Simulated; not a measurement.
Records of electronic-structure calculations. Some values are withheld and marked by numbers in brackets.

## Stack of 2H-MoTe2 under alpha-Ga2S3 ferroelectric layer, upper layer turned by 180° in a perpendicular field

The cell holds 8 atoms: 2 Te, 1 Mo, 3 S and 2 Ga. Cell: a = 3.561 Å, b = 3.561 Å, c = 31.403 Å, α = 90.0°, β = 90.0°, γ = 120.0°. Regions: layer 1: 2H-MoTe2, 3 atoms (2 Te and 1 Mo); layer 2: alpha-Ga2S3 ferroelectric layer, 5 atoms (3 S and 2 Ga). Vacuum lies along c.

```xyz
8
Lattice="3.5608 0.0000 0.0000 -1.7804 3.0837 0.0000 0.0000 0.0000 31.4027" Properties=species:S:1:pos:R:3
Te    0.0000    2.0558    9.0000
Mo    0.0000    0.0000   10.7953
Te    0.0000    2.0558   12.5901
S     0.0000    2.0558   16.4160
Ga    0.0000    0.0000   17.4976
S     0.0000    0.0000   19.6975
Ga    1.7804    1.0279   21.2399
S     0.0000    2.0558   22.4027
```

```
method                                     : plane-wave DFT, PBE-D3(BJ), built-in PAW (and 1 further level or step)
program                                    : unnamed code
settings of one run                        : cutoff 420 eV, 18×18×1 k-mesh, smearing width 0.02585 eV, 2 layers, PAW set soft 2
cost                                       : 4 runs, 6.9 min in all on 4 threads of Intel Xeon at 2.70GHz, shared host (the runs of this entry)
notes                                      : The program’s warnings: xc potential rough in thin density. Semilocal functionals give gaps that are too small, and excitons are not included. Spin-orbit coupling is left out, which matters for the bands of elements this heavy.
gap without field                          : 1.06 eV
ionisation energy, upper face              : 6.34 eV
electron affinity, upper face              : 5.29 eV
step between the vacuum levels             : [1]
equivalent conductor thickness, atoms held : 13.9 Å
```

Q: Give the missing entries.

[1] step between the vacuum levels (2H-MoTe2 under alpha-Ga2S3 ferroelectric layer, AA'): 1.44 eV. The two faces differ: the vacuum level above lies 1.44 eV higher than the one below.

[Logs are printed without paths, hosts, clocks, repeated set-up lines and the standing remarks that a program may print on its own settings, such as how far it seeks lower states.]

[Hosts, paths, dates, database ids (printed as entryN), source tags and the programs' standing remarks are cut or masked in the printed files.]

[Maps of the electrostatic potential energy from the program leave out the sawtooth potential of an applied field or a dipole correction, so their vacuum need not be flat; planar profiles and work functions include it.]
